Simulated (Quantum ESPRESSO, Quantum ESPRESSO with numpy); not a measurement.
# Carriers in Sc2AsP (invented, CuAu-ordered zincblende type), part 6 of 6

How do electrons and holes move in Sc2AsP (invented, CuAu-ordered zincblende type)? Find the band edges, their curvature and the transport coefficients against doping.

Quantum ESPRESSO 7.5; DFT PBEsol, scalar-relativistic, plane waves, GBRV ultrasoft pseudopotentials.

So far, gap on the ground-state mesh (eV): step 2 (a first look on a coarse mesh) 1.59; step 3 (relaxing the structure) 1.35. The relaxed cell has a = 4.219, c = 5.929 Å (conventional setting).

**7. Curvature at the band edges**

Central differences along 13 directions give the curvature at each extremum. Two step lengths are used, which the caption names.

bands.in reads:

```
 &control
  verbosity = 'high'
    calculation='bands',
    prefix='x',
    outdir='./tmp',
    pseudo_dir='./pseudo',
 /
 &system
  nbnd = 26
    ibrav=0,
    nat=4,
    ntyp=3,
    ecutwfc=40.0,
    ecutrho=240.0,
    occupations='fixed',
 /
 &electrons
  diago_full_acc = .true.
  diago_thr_init = 1.0d-9
    conv_thr=1.0d-12,
    mixing_beta=0.7,
    electron_maxstep=100,
 /
ATOMIC_SPECIES
 P      30.9738  P.upf
 As     74.9216  As.upf
 Sc     44.9559  Sc.upf
CELL_PARAMETERS angstrom
     4.218539363    0.000000000    0.000000000
     0.000000000    4.218539363    0.000000000
     0.000000000    0.000000000    5.928812734
ATOMIC_POSITIONS crystal
 P      0.000000000   0.000000000   0.000000000
 As     0.500000000   0.500000000   0.500000000
 Sc     0.000000000   0.500000000   0.240185600
 Sc     0.500000000   0.000000000   0.759814400
K_POINTS crystal
 212
  -0.500000000 -0.500000000  0.000000000 1
  -0.473143944 -0.500000000  0.000000000 1
  -0.500000000 -0.473143944  0.000000000 1
  -0.500000000 -0.500000000  0.037743994 1
  -0.481009901 -0.481009901  0.000000000 1
  -0.481009901 -0.518990099  0.000000000 1
  -0.481009901 -0.500000000  0.026689034 1
  -0.481009901 -0.500000000 -0.026689034 1
      [... 204 more points cut here ...]
```

Launch:

```bash
$ OMP_NUM_THREADS=1 mpirun -n 4 pw.x -nk 4 -in bands.in > bands.out
```

The log of the run:

```text
[banner, memory and clock lines left out]
Program PWSCF v.7.5

     Atomic positions and unit cell read from directory:
     ./tmp/x.save/

     Message from routine setup:
     using ibrav=0 with symmetry is DISCOURAGED, use correct ibrav instead

     G-vector sticks info

     bravais-lattice index     =            0
     lattice parameter (alat)  =       7.9719  a.u.
     unit-cell volume          =     712.0140 (a.u.)^3
     number of atoms/cell      =            4
     number of atomic types    =            3
     number of electrons       =        32.00
     number of Kohn-Sham states=           26
     kinetic-energy cutoff     =      40.0000  Ry
     charge density cutoff     =     240.0000  Ry
     Exchange-correlation= SLA  PW   PSX  PSC
                           (   1   4  10   8   0   0   0)

     celldm(1)=   7.971884  celldm(2)=   0.000000  celldm(3)=   0.000000
     celldm(4)=   0.000000  celldm(5)=   0.000000  celldm(6)=   0.000000

     crystal axes: (cart. coord. in units of alat)
               a(1) = (   1.000000   0.000000   0.000000 )
               a(2) = (   0.000000   1.000000   0.000000 )
               a(3) = (   0.000000   0.000000   1.405418 )

     reciprocal axes: (cart. coord. in units 2 pi/alat)
               b(1) = (  1.000000  0.000000  0.000000 )
               b(2) = (  0.000000  1.000000  0.000000 )
               b(3) = (  0.000000  0.000000  0.711532 )

     PseudoPot. # 1 for P  read from file:
     ./pseudo/P.upf
     Pseudo is Ultrasoft + core correction, Zval =  5.0
     Using radial grid of  903 points,  6 beta functions with:
                l(1) =   0
                l(2) =   0
                l(3) =   1
                l(4) =   1
                l(5) =   2
                l(6) =   2
     Q(r) pseudized with  8 coefficients,  rinner =    1.300   1.300   1.300
                                                       1.300   1.300

     PseudoPot. # 2 for As read from file:
     ./pseudo/As.upf
     Pseudo is Ultrasoft + core correction, Zval =  5.0
     Using radial grid of  875 points,  6 beta functions with:
                l(1) =   0
                l(2) =   0
                l(3) =   1
                l(4) =   1
                l(5) =   2
                l(6) =   2
     Q(r) pseudized with  8 coefficients,  rinner =    1.300   1.300   1.300
                                                       1.300   1.300

     PseudoPot. # 3 for Sc read from file:
     ./pseudo/Sc.upf
     Pseudo is Ultrasoft + core correction, Zval = 11.0
     Using radial grid of  849 points,  6 beta functions with:
                l(1) =   0
                l(2) =   0
                l(3) =   1
                l(4) =   1
                l(5) =   2
                l(6) =   2
     Q(r) pseudized with  6 coefficients,  rinner =    1.200   1.200   1.200
                                                       1.200   1.200

     atomic species   valence    mass     pseudopotential
     P                 5.00    30.97380     P ( 1.00)
     As                5.00    74.92160     As( 1.00)
     Sc               11.00    44.95590     Sc( 1.00)

      8 Sym. Ops. (no inversion) found

   Cartesian axes

     site n.     atom                  positions (alat units)
         1        P      tau(   1) = (   0.0000000   0.0000000   0.0000000  )
         2        As     tau(   2) = (   0.5000000   0.5000000   0.7027092  )
         3        Sc     tau(   3) = (   0.0000000   0.5000000   0.3375613  )
         4        Sc     tau(   4) = (   0.5000000   0.0000000   1.0678571  )

   Crystallographic axes

     site n.     atom                  positions (cryst. coord.)
         1        P      tau(   1) = (  0.0000000  0.0000000  0.0000000  )
         2        As     tau(   2) = (  0.5000000  0.5000000  0.5000000  )
         3        Sc     tau(   3) = (  0.0000000  0.5000000  0.2401856  )
         4        Sc     tau(   4) = (  0.5000000  0.0000000  0.7598144  )

     number of k points=   212
                       cart. coord. in units 2pi/alat
        k(    1) = (  -0.5000000  -0.5000000   0.0000000), wk =   0.0094340
        k(    2) = (  -0.4731439  -0.5000000   0.0000000), wk =   0.0094340
        k(    3) = (  -0.5000000  -0.4731439   0.0000000), wk =   0.0094340
        k(    4) = (  -0.5000000  -0.5000000   0.0268561), wk =   0.0094340
        k(    5) = (  -0.4810099  -0.4810099   0.0000000), wk =   0.0094340
        k(    6) = (  -0.4810099  -0.5189901   0.0000000), wk =   0.0094340
        [...]

                       cryst. coord.
        k(    1) = (  -0.5000000  -0.5000000   0.0000000), wk =   0.0094340
        k(    2) = (  -0.4731439  -0.5000000   0.0000000), wk =   0.0094340
        k(    3) = (  -0.5000000  -0.4731439   0.0000000), wk =   0.0094340
        k(    4) = (  -0.5000000  -0.5000000   0.0377440), wk =   0.0094340
        k(    5) = (  -0.4810099  -0.4810099   0.0000000), wk =   0.0094340
        k(    6) = (  -0.4810099  -0.5189901   0.0000000), wk =   0.0094340
        [...]

     Dense  grid:    44631 G-vectors     FFT dimensions: (  40,  40,  60)

     Smooth grid:    24273 G-vectors     FFT dimensions: (  36,  36,  45)

     Dynamical RAM for                 wfc:       1.21 MB

     Dynamical RAM for     wfc (w. buffer):       1.21 MB

     Dynamical RAM for           str. fact:       2.04 MB

     Dynamical RAM for           local pot:       0.00 MB

     Dynamical RAM for          nlocal pot:       3.34 MB

     Dynamical RAM for                qrad:       3.73 MB

     Dynamical RAM for          rho,v,vnew:       4.24 MB

     Dynamical RAM for           G-vectors:       2.74 MB

     Dynamical RAM for          h,s,v(r/c):       0.12 MB

     Dynamical RAM for          <psi|beta>:       0.03 MB

     Dynamical RAM for                 psi:       2.41 MB

     Dynamical RAM for                hpsi:       2.41 MB

     Dynamical RAM for                spsi:       2.41 MB

     Dynamical RAM for      wfcinit/wfcrot:       2.43 MB

     Dynamical RAM for           addusdens:      32.52 MB

     Check: negative core charge=   -0.000002

     The potential is recalculated from file :
     ./tmp/x.save/charge-density

     Starting wfcs are   34 randomized atomic wfcs

     Band Structure Calculation
     Davidson diagonalization with overlap

     Computing kpt #:     1  of    53 on this pool

     Computing kpt #:     2  of    53 on this pool

     Computing kpt #:     3  of    53 on this pool

     Computing kpt #:     4  of    53 on this pool

     Computing kpt #:     5  of    53 on this pool

     Computing kpt #:     6  of    53 on this pool

     Computing kpt #:     7  of    53 on this pool

     Computing kpt #:     8  of    53 on this pool

     Computing kpt #:     9  of    53 on this pool

     Computing kpt #:    10  of    53 on this pool

     Computing kpt #:    11  of    53 on this pool

     Computing kpt #:    12  of    53 on this pool

     Computing kpt #:    13  of    53 on this pool

     Computing kpt #:    14  of    53 on this pool

     Computing kpt #:    15  of    53 on this pool

     Computing kpt #:    16  of    53 on this pool

[...]
Computing kpt #:    46  of    53 on this pool

     Computing kpt #:    47  of    53 on this pool

     Computing kpt #:    48  of    53 on this pool

     Computing kpt #:    49  of    53 on this pool

     Computing kpt #:    50  of    53 on this pool

     Computing kpt #:    51  of    53 on this pool

     Computing kpt #:    52  of    53 on this pool

     Computing kpt #:    53  of    53 on this pool

     ethr =  1.00E-09,  avg # of iterations = 53.5

     End of band structure calculation

          k =-0.5000-0.5000 0.0000 (  3048 PWs)   bands (ev):

   -43.5214 -43.5214 -22.2852 -22.2630 -22.2585 -22.2506 -22.2506 -22.2354
    -3.4734  -2.9332   2.6698   2.6698   4.8363   4.8363   4.8414   4.8481
     6.2240   6.4139   7.9326   7.9326   8.2963   8.2963   8.3124   8.5313
     8.5313   8.6731

          k =-0.4731-0.5000 0.0000 (  3064 PWs)   bands (ev):

   -43.5214 -43.5214 -22.2851 -22.2630 -22.2585 -22.2506 -22.2505 -22.2354
    -3.4754  -2.9355   2.6739   2.6742   4.8255   4.8319   4.8405   4.8442
     6.2269   6.4157   7.9322   7.9355   8.2712   8.2910   8.3534   8.5360
     8.5380   8.6904

          k =-0.5000-0.4731 0.0000 (  3064 PWs)   bands (ev):

   -43.5214 -43.5214 -22.2851 -22.2630 -22.2585 -22.2506 -22.2505 -22.2354
    -3.4754  -2.9355   2.6739   2.6742   4.8255   4.8319   4.8405   4.8442
     6.2269   6.4157   7.9322   7.9355   8.2712   8.2910   8.3534   8.5360
     8.5380   8.6904

          k =-0.5000-0.5000 0.0269 (  3048 PWs)   bands (ev):

   -43.5214 -43.5214 -22.2851 -22.2630 -22.2586 -22.2506 -22.2506 -22.2354
    -3.4734  -2.9332   2.6751   2.6751   4.8254   4.8254   4.8384   4.8453
     6.2261   6.4162   7.9201   7.9201   8.2839   8.2839   8.3162   8.5640
     8.5640   8.6754

     [... levels at further points cut ...]
          k =-0.4690-0.5310-0.0310 (  3079 PWs)   bands (ev):

   -43.5214 -43.5214 -22.2848 -22.2628 -22.2586 -22.2507 -22.2504 -22.2354
    -3.4789  -2.9391   2.6853   2.6912   4.7853   4.8141   4.8340   4.8399
     6.2349   6.4222   7.8918   7.9542   8.2373   8.2766   8.3877   8.5800
     8.5953   8.7216

     XML data file, pseudopotentials, collected wavefunctions
```

Run time: 69 s. Hardware: 4 MPI ranks of Arm Neoverse V2, shared host; peak memory 0.09 GiB; 4.6 min of CPU time.

Numbers from this step:

```yaml
gap: 1.347 eV
least_direct_gap_at_the_extrema: 1.376 eV
```

Principal masses from central differences at 0.008 and 0.03 1/Å; none where several bands meet, where no mass tensor could be fitted or where the gap at the point is too small for a parabola; 0.04 and 0.08 1/Å away from Γ, extrapolated to zero step, since the plane-wave count jumps with k. Band extrema:

```csv
band,point,k1,k2,k3,valleys in the zone,degeneracy,E - E_VBM (eV),direct gap there (eV),m1 (m_e),m2 (m_e),m3 (m_e),DOS mass of one valley (m_e),conductivity mass (m_e),non-parabolicity (1/eV)
conduction,M,-0.5,-0.5,0,1,1,1.347,1.376,2.12,2.12,2.85,2.34,2.32,-
conduction,Γ,0,0,0,1,1,1.446,1.446,1.79,3.23,3.23,2.65,2.55,-
valence,Γ,0,0,0,1,2,0,1.446,-,-,-,-,-,-
valence,M,-0.5,-0.5,0,1,1,-0.0287,1.376,1.43,1.43,2.59,1.75,1.68,-
```

Cartesian directions of the cell. Directional masses, by row:

```csv
band,point,branch from the edge,offset from the edge (eV),m along 100 (m_e),m along 010 (m_e),m along 001 (m_e),m along 110 (m_e),m along 101 (m_e),m along 011 (m_e),m along 111 (m_e)
conduction,M,1,0,2.12,2.12,2.85,2.12,2.43,2.43,2.32
conduction,Γ,1,0,3.23,3.23,1.81,3.26,2.29,2.29,2.54
valence,Γ,1,0,11.5,11.5,2.36,1.66,3.91,3.91,1.85
valence,Γ,2,0,0.456,0.456,2.36,0.596,0.765,0.765,0.794
valence,M,1,0,1.42,1.42,2.2,1.37,1.95,1.95,1.7
valence,M,2,0.0067,23,23,2.06,-,7.53,7.53,24.9
valence,M,3,0.0118,1.54,1.54,0.559,2.34,0.777,0.777,1.12
```

Band alignment, in eV, zero at the valence-band maximum:

```csv
,energy (eV)
conduction M,1.35
conduction Γ,1.45
valence Γ,0.00
valence Γ,0.00
valence M,-0.03
valence M,-0.04
valence M,-0.04
```

The refined gap is 1.347 eV, within a few meV of the value on the ground-state mesh.

**8. Transport from the interpolated bands**

The bands are interpolated by star functions and summed on a fine mesh. With rigid bands and one relaxation time τ, the Seebeck coefficient is free of τ and the conductivities scale with it.

This step: DFT PBEsol, scalar-relativistic, plane waves, GBRV ultrasoft pseudopotentials (Quantum ESPRESSO with numpy post-processing).

Numbers from this step:

```yaml
hole_density_of_states_mass_at_300_k: 8.17 m_e, all valleys
electron_density_of_states_mass_at_300_k: 2.13 m_e, all valleys; rough where light
gap_used: 1.347 eV
```

Rigid bands, constant relaxation time; rows that the mesh does not resolve are left out; y agrees with x. Transport, by row, the first 40 of 48 rows:

```csv
T (K),"doping (cm^-3, + holes)",mu - E_VBM (eV),S x (uV/K),S z (uV/K),sigma/tau x (1/(Ω m s)),sigma/tau z (1/(Ω m s)),kappa_e/tau x (W/(m K s)),kappa_e/tau z (W/(m K s)),S² sigma/tau x (W/(m K² s)),S² sigma/tau z (W/(m K² s)),"R_H, B along z (cm³/C)",Lorenz number (1e-8 V²/K²),conductivity mass (m_e),minority/majority carriers,mean S with tau ~ 1/DOS (uV/K)
300,-1.00e21,1.491,-92.9,-122.2,1.88e19,1.48e19,1.33e14,1.13e14,1.62e11,2.20e11,-0.00528,2.41,1.61,5.20e-26,-45.7
300,-3.00e20,1.414,-146.7,-163.9,5.63e18,3.68e18,4.03e13,3.23e13,1.21e11,9.88e10,-0.0188,2.52,1.7,3.40e-24,-80.7
300,-1.00e20,1.365,-218.9,-225.9,1.81e18,1.17e18,1.25e13,9.69e12,8.69e10,5.99e10,-0.0577,2.41,1.76,6.80e-23,-157.6
300,-3.00e19,1.326,-314.6,-318.1,5.33e17,3.47e17,3.56e12,2.73e12,5.27e10,3.51e10,-0.194,2.32,1.8,1.00e-21,-254.7
300,-1.00e19,1.295,-407,-409.6,1.76e17,1.15e17,1.17e12,8.91e11,2.92e10,1.93e10,-0.585,2.3,1.81,1.00e-20,-347.3
300,-3.00e18,1.263,-510,-512.3,5.28e16,3.45e16,3.48e11,2.65e11,1.37e10,9.06e9,-1.95,2.29,1.81,1.20e-19,-450.2
300,-1.00e18,1.235,-604.5,-606.6,1.76e16,1.15e16,1.16e11,8.82e10,6.42e9,4.23e9,-5.86,2.28,1.81,1.10e-18,-544.7
300,-1.00e17,1.175,-802.8,-804.9,1.76e15,1.15e15,1.16e10,8.81e9,1.13e9,7.45e8,-58.6,2.28,1.81,1.10e-16,-743
300,1.00e17,0.2243,974.9,995.8,8.79e14,8.40e14,4.38e9,3.83e9,8.35e8,8.33e8,72.7,1.62,3.26,1.10e-16,876.2
300,1.00e18,0.1648,776.5,797.4,8.78e15,8.40e15,4.38e10,3.83e10,5.30e9,5.34e9,7.27,1.62,3.26,1.10e-18,677.8
300,3.00e18,0.1363,681.9,702.7,2.64e16,2.52e16,1.31e11,1.15e11,1.23e10,1.24e10,2.42,1.62,3.26,1.20e-19,583.2
300,1.00e19,0.1052,578.4,599.1,8.77e16,8.39e16,4.37e11,3.83e11,2.93e10,3.01e10,0.728,1.62,3.26,1.10e-20,479.8
300,3.00e19,0.0766,484.2,504.8,2.62e17,2.52e17,1.31e12,1.14e12,6.15e10,6.41e10,0.243,1.61,3.27,1.20e-21,386
300,1.00e20,0.0448,382.3,402.3,8.64e17,8.34e17,4.30e12,3.76e12,1.26e11,1.35e11,0.0738,1.61,3.3,1.00e-22,285.2
300,3.00e20,0.0148,292.2,310.6,2.52e18,2.47e18,1.25e13,1.09e13,2.15e11,2.39e11,0.0253,1.59,3.38,1.10e-23,198.7
300,1.00e21,-0.0216,200.5,213.6,7.70e18,7.95e18,3.80e13,3.34e13,3.09e11,3.63e11,0.00829,1.56,3.62,7.90e-25,119.9
600,-1.00e21,1.466,-161,-189.2,1.84e19,1.65e19,2.31e14,2.05e14,4.76e11,5.91e11,-0.00458,2.09,1.59,1.20e-12,-106.4
600,-3.00e20,1.373,-243.8,-276.9,5.54e18,4.44e18,7.22e13,6.38e13,3.29e11,3.41e11,-0.0168,2.23,1.63,2.40e-11,-168.7
600,-1.00e20,1.305,-330.1,-362.9,1.84e18,1.42e18,2.42e13,2.16e13,2.01e11,1.88e11,-0.0517,2.28,1.66,2.70e-10,-250.7
600,-3.00e19,1.239,-430.7,-462.9,5.51e17,4.21e17,7.26e12,6.50e12,1.02e11,9.03e10,-0.174,2.3,1.67,3.20e-9,-350.1
600,-1.00e19,1.181,-524.4,-556.5,1.84e17,1.40e17,2.42e12,2.17e12,5.05e10,4.33e10,-0.523,2.31,1.67,3.00e-8,-443.5
600,-3.00e18,1.118,-627.8,-659.8,5.50e16,4.19e16,7.26e11,6.51e11,2.17e10,1.82e10,-1.75,2.31,1.67,3.30e-7,-546.8
600,-1.00e18,1.061,-722.4,-754.4,1.83e16,1.40e16,2.42e11,2.17e11,9.57e9,7.94e9,-5.24,2.31,1.67,3.00e-6,-641.4
600,-1.00e17,0.942,-920.5,-952.4,1.84e15,1.40e15,2.50e10,2.25e10,1.55e9,1.27e9,-52.4,2.38,1.67,3.00e-4,-839.7
600,1.00e17,0.5229,1066,1061,5.78e14,5.83e14,6.95e9,5.47e9,6.57e8,6.56e8,125,1.86,4.86,3.00e-4,995.1
600,1.00e18,0.4039,870.2,864.1,5.77e15,5.83e15,4.57e10,3.62e10,4.37e9,4.35e9,12.6,1.22,4.87,3.00e-6,814.4
600,3.00e18,0.3471,775.5,769.5,1.73e16,1.75e16,1.36e11,1.08e11,1.04e10,1.04e10,4.18,1.22,4.87,3.40e-7,719.9
600,1.00e19,0.2848,671.8,665.8,5.77e16,5.83e16,4.54e11,3.60e11,2.60e10,2.58e10,1.26,1.22,4.87,3.00e-8,616.3
600,3.00e19,0.2279,577.2,571.1,1.73e17,1.75e17,1.36e12,1.08e12,5.76e10,5.70e10,0.419,1.22,4.87,3.30e-9,521.9
600,1.00e20,0.1653,473.7,467.4,5.74e17,5.80e17,4.53e12,3.60e12,1.29e11,1.27e11,0.126,1.22,4.89,3.00e-10,419.1
600,3.00e20,0.1075,379.8,372.9,1.71e18,1.73e18,1.35e13,1.08e13,2.46e11,2.40e11,0.0427,1.23,4.93,3.30e-11,326.9
600,1.00e21,0.0418,278.5,269.7,5.51e18,5.59e18,4.44e13,3.56e13,4.27e11,4.06e11,0.0134,1.25,5.09,2.70e-12,231.7
900,-1.00e21,1.43,-204.7,-224.4,1.80e19,1.74e19,2.98e14,2.67e14,7.53e11,8.76e11,-0.00407,1.8,1.58,4.80e-8,-158.2
900,-3.00e20,1.313,-299.1,-324.5,5.44e18,4.95e18,9.20e13,8.11e13,4.87e11,5.21e11,-0.0147,1.86,1.6,7.30e-7,-236.4
900,-1.00e20,1.22,-390.4,-417.3,1.82e18,1.62e18,3.10e13,2.73e13,2.77e11,2.82e11,-0.0451,1.89,1.61,7.20e-6,-322.7
900,-3.00e19,1.124,-492.8,-520.2,5.45e17,4.82e17,9.36e12,8.24e12,1.32e11,1.30e11,-0.151,1.91,1.61,8.30e-5,-423.4
900,-1.00e19,1.038,-586.7,-614.2,1.82e17,1.60e17,3.23e12,2.86e12,6.25e10,6.05e10,-0.455,1.98,1.62,7.60e-4,-517.1
900,-3.00e18,0.9451,-685.9,-713.1,5.50e16,4.85e16,1.33e12,1.21e12,2.59e10,2.47e10,-1.5,2.72,1.61,0.0083,-619.3
900,-1.00e18,0.8645,-747.2,-771.4,1.98e16,1.75e16,1.42e12,1.36e12,1.10e10,1.04e10,-4.05,8.2,-,0.066,-704.3
900,-1.00e17,0.7733,-588.4,-589.3,7.08e15,6.33e15,3.15e12,3.04e12,2.45e9,2.20e9,-8.25,50.6,-,0.7,-758.8
```

Mean of the diagonal. The Seebeck coefficient by p-type doping:

```csv
p-type doping (cm^-3),300 K (μV/K),600 K (μV/K),900 K (μV/K)
1.0e17,982,1064,-390
1.0e18,784,868,518
3.0e18,689,774,756
1.0e19,585,670,706
3.0e19,491,575,616
1.0e20,389,472,513
3.0e20,298,378,418
1.0e21,205,276,316
```

The density of states has structure finer than the step of the table below, so its rows give means over 0.1 eV, whole bins alone (the curve runs from -1.5 to 2.84 eV). Peaks (eV: height): -0.50: 14.2, -0.18: 22.6, 2.82: 10.9.

The density of states by energy, zero at the valence-band maximum; means over each step:

```csv
energy (eV),density of states (states/eV/cell)
-1.4,1.12
-1.3,0.986
-1.2,2.03
-1.1,2.65
-1.0,3.03
-0.9,3.48
-0.8,3.99
-0.7,4.38
-0.6,7.16
-0.5,11.8
-0.4,9.55
-0.3,6.95
-0.2,14.2
-0.1,11.1
0.0,1.22
0.1,0
0.2,0
0.3,0
0.4,0
0.5,0
0.6,0
0.7,0
0.8,0
0.9,0
1.0,0
1.1,0
1.2,0
1.3,0.0143
1.4,0.460
1.5,1.48
1.6,2.56
1.7,2.69
1.8,2.65
1.9,2.63
2.0,2.67
2.1,2.70
2.2,2.88
2.3,3.14
2.4,3.79
2.5,4.56
2.6,3.95
2.7,6.73
```

Settings: bands on 14×14×10 points, 1379 star functions (5 a point), sums on 81×81×60; no shift of the gap.

The thermal density-of-states mass of electrons, 2.1 mₑ, agrees with 2.3 mₑ from the curvature and the valley count.

**9. Results**

| Item | Value |
| --- | --- |
| gap | 1.347 eV, indirect |
| valence-band maximum | Γ |
| conduction-band minimum | M |
| electron masses (mₑ) | 2.12, 2.12, 2.85 |
| hole masses along [100], from the top branch down (mₑ) | 11.5, 0.456 |
| hole masses along [001], from the top branch down (mₑ) | 2.36, 2.36 |
| Seebeck coefficient at 300 K, n-type 1e19 cm⁻³ (x, y, z) | -407, -407, -410 µV/K |
| Seebeck coefficient at 300 K, p-type 1e19 cm⁻³ (x, y, z) | 578, 578, 599 µV/K |

What this shows: Sc2AsP (invented, CuAu-ordered zincblende type) has an indirect gap of 1.35 eV at this level, from Γ to M, with conductivity masses of 2.3 mₑ (from the curvature) for electrons and 3.3 mₑ (thermal average) for holes. A second conduction valley lies only 0.099 eV higher and fills at high doping or temperature. The valence top is 2-fold degenerate, so holes have several branches whose masses depend on direction. At 1e20 cm⁻³ and 300 K the power factor over τ is larger for holes, by a factor of 1.7; equal relaxation times are assumed, which favours heavy bands. At low doping and high temperature, carriers excited across this gap cut the Seebeck coefficient and raise the Lorenz number. Between 1e17 and 1e18 cm⁻³ the Seebeck coefficient of holes falls by 198 µV/K, the (k/e) ln 10 = 198 µV/K a decade of a non-degenerate gas. At 300 K and 1e18 cm⁻³ the electrons give a Lorenz number of 2.28e-8 V²/K², against 1.86e-8 for one parabolic band: non-parabolic or further bands raise it, and so does an edge that the interpolation resolves poorly, so the value is rough. Semilocal functionals usually give gaps that are too small, and light masses that are too light along with them. Spin–orbit coupling is left out, which can shift and split bands of the heavier elements. The structure was built on a prototype and is not known to exist; its stability against other structures was not tested.

[Launcher and loader lines and one remark on files are left out of these logs.]

[Logs are printed without paths, hosts, clocks, repeated set-up lines and the standing remarks that a program may print on its own settings, such as how far it seeks lower states.]

[Hosts, paths, dates, database ids (printed as entryN), source tags and the programs' standing remarks are cut or masked in the printed files.]
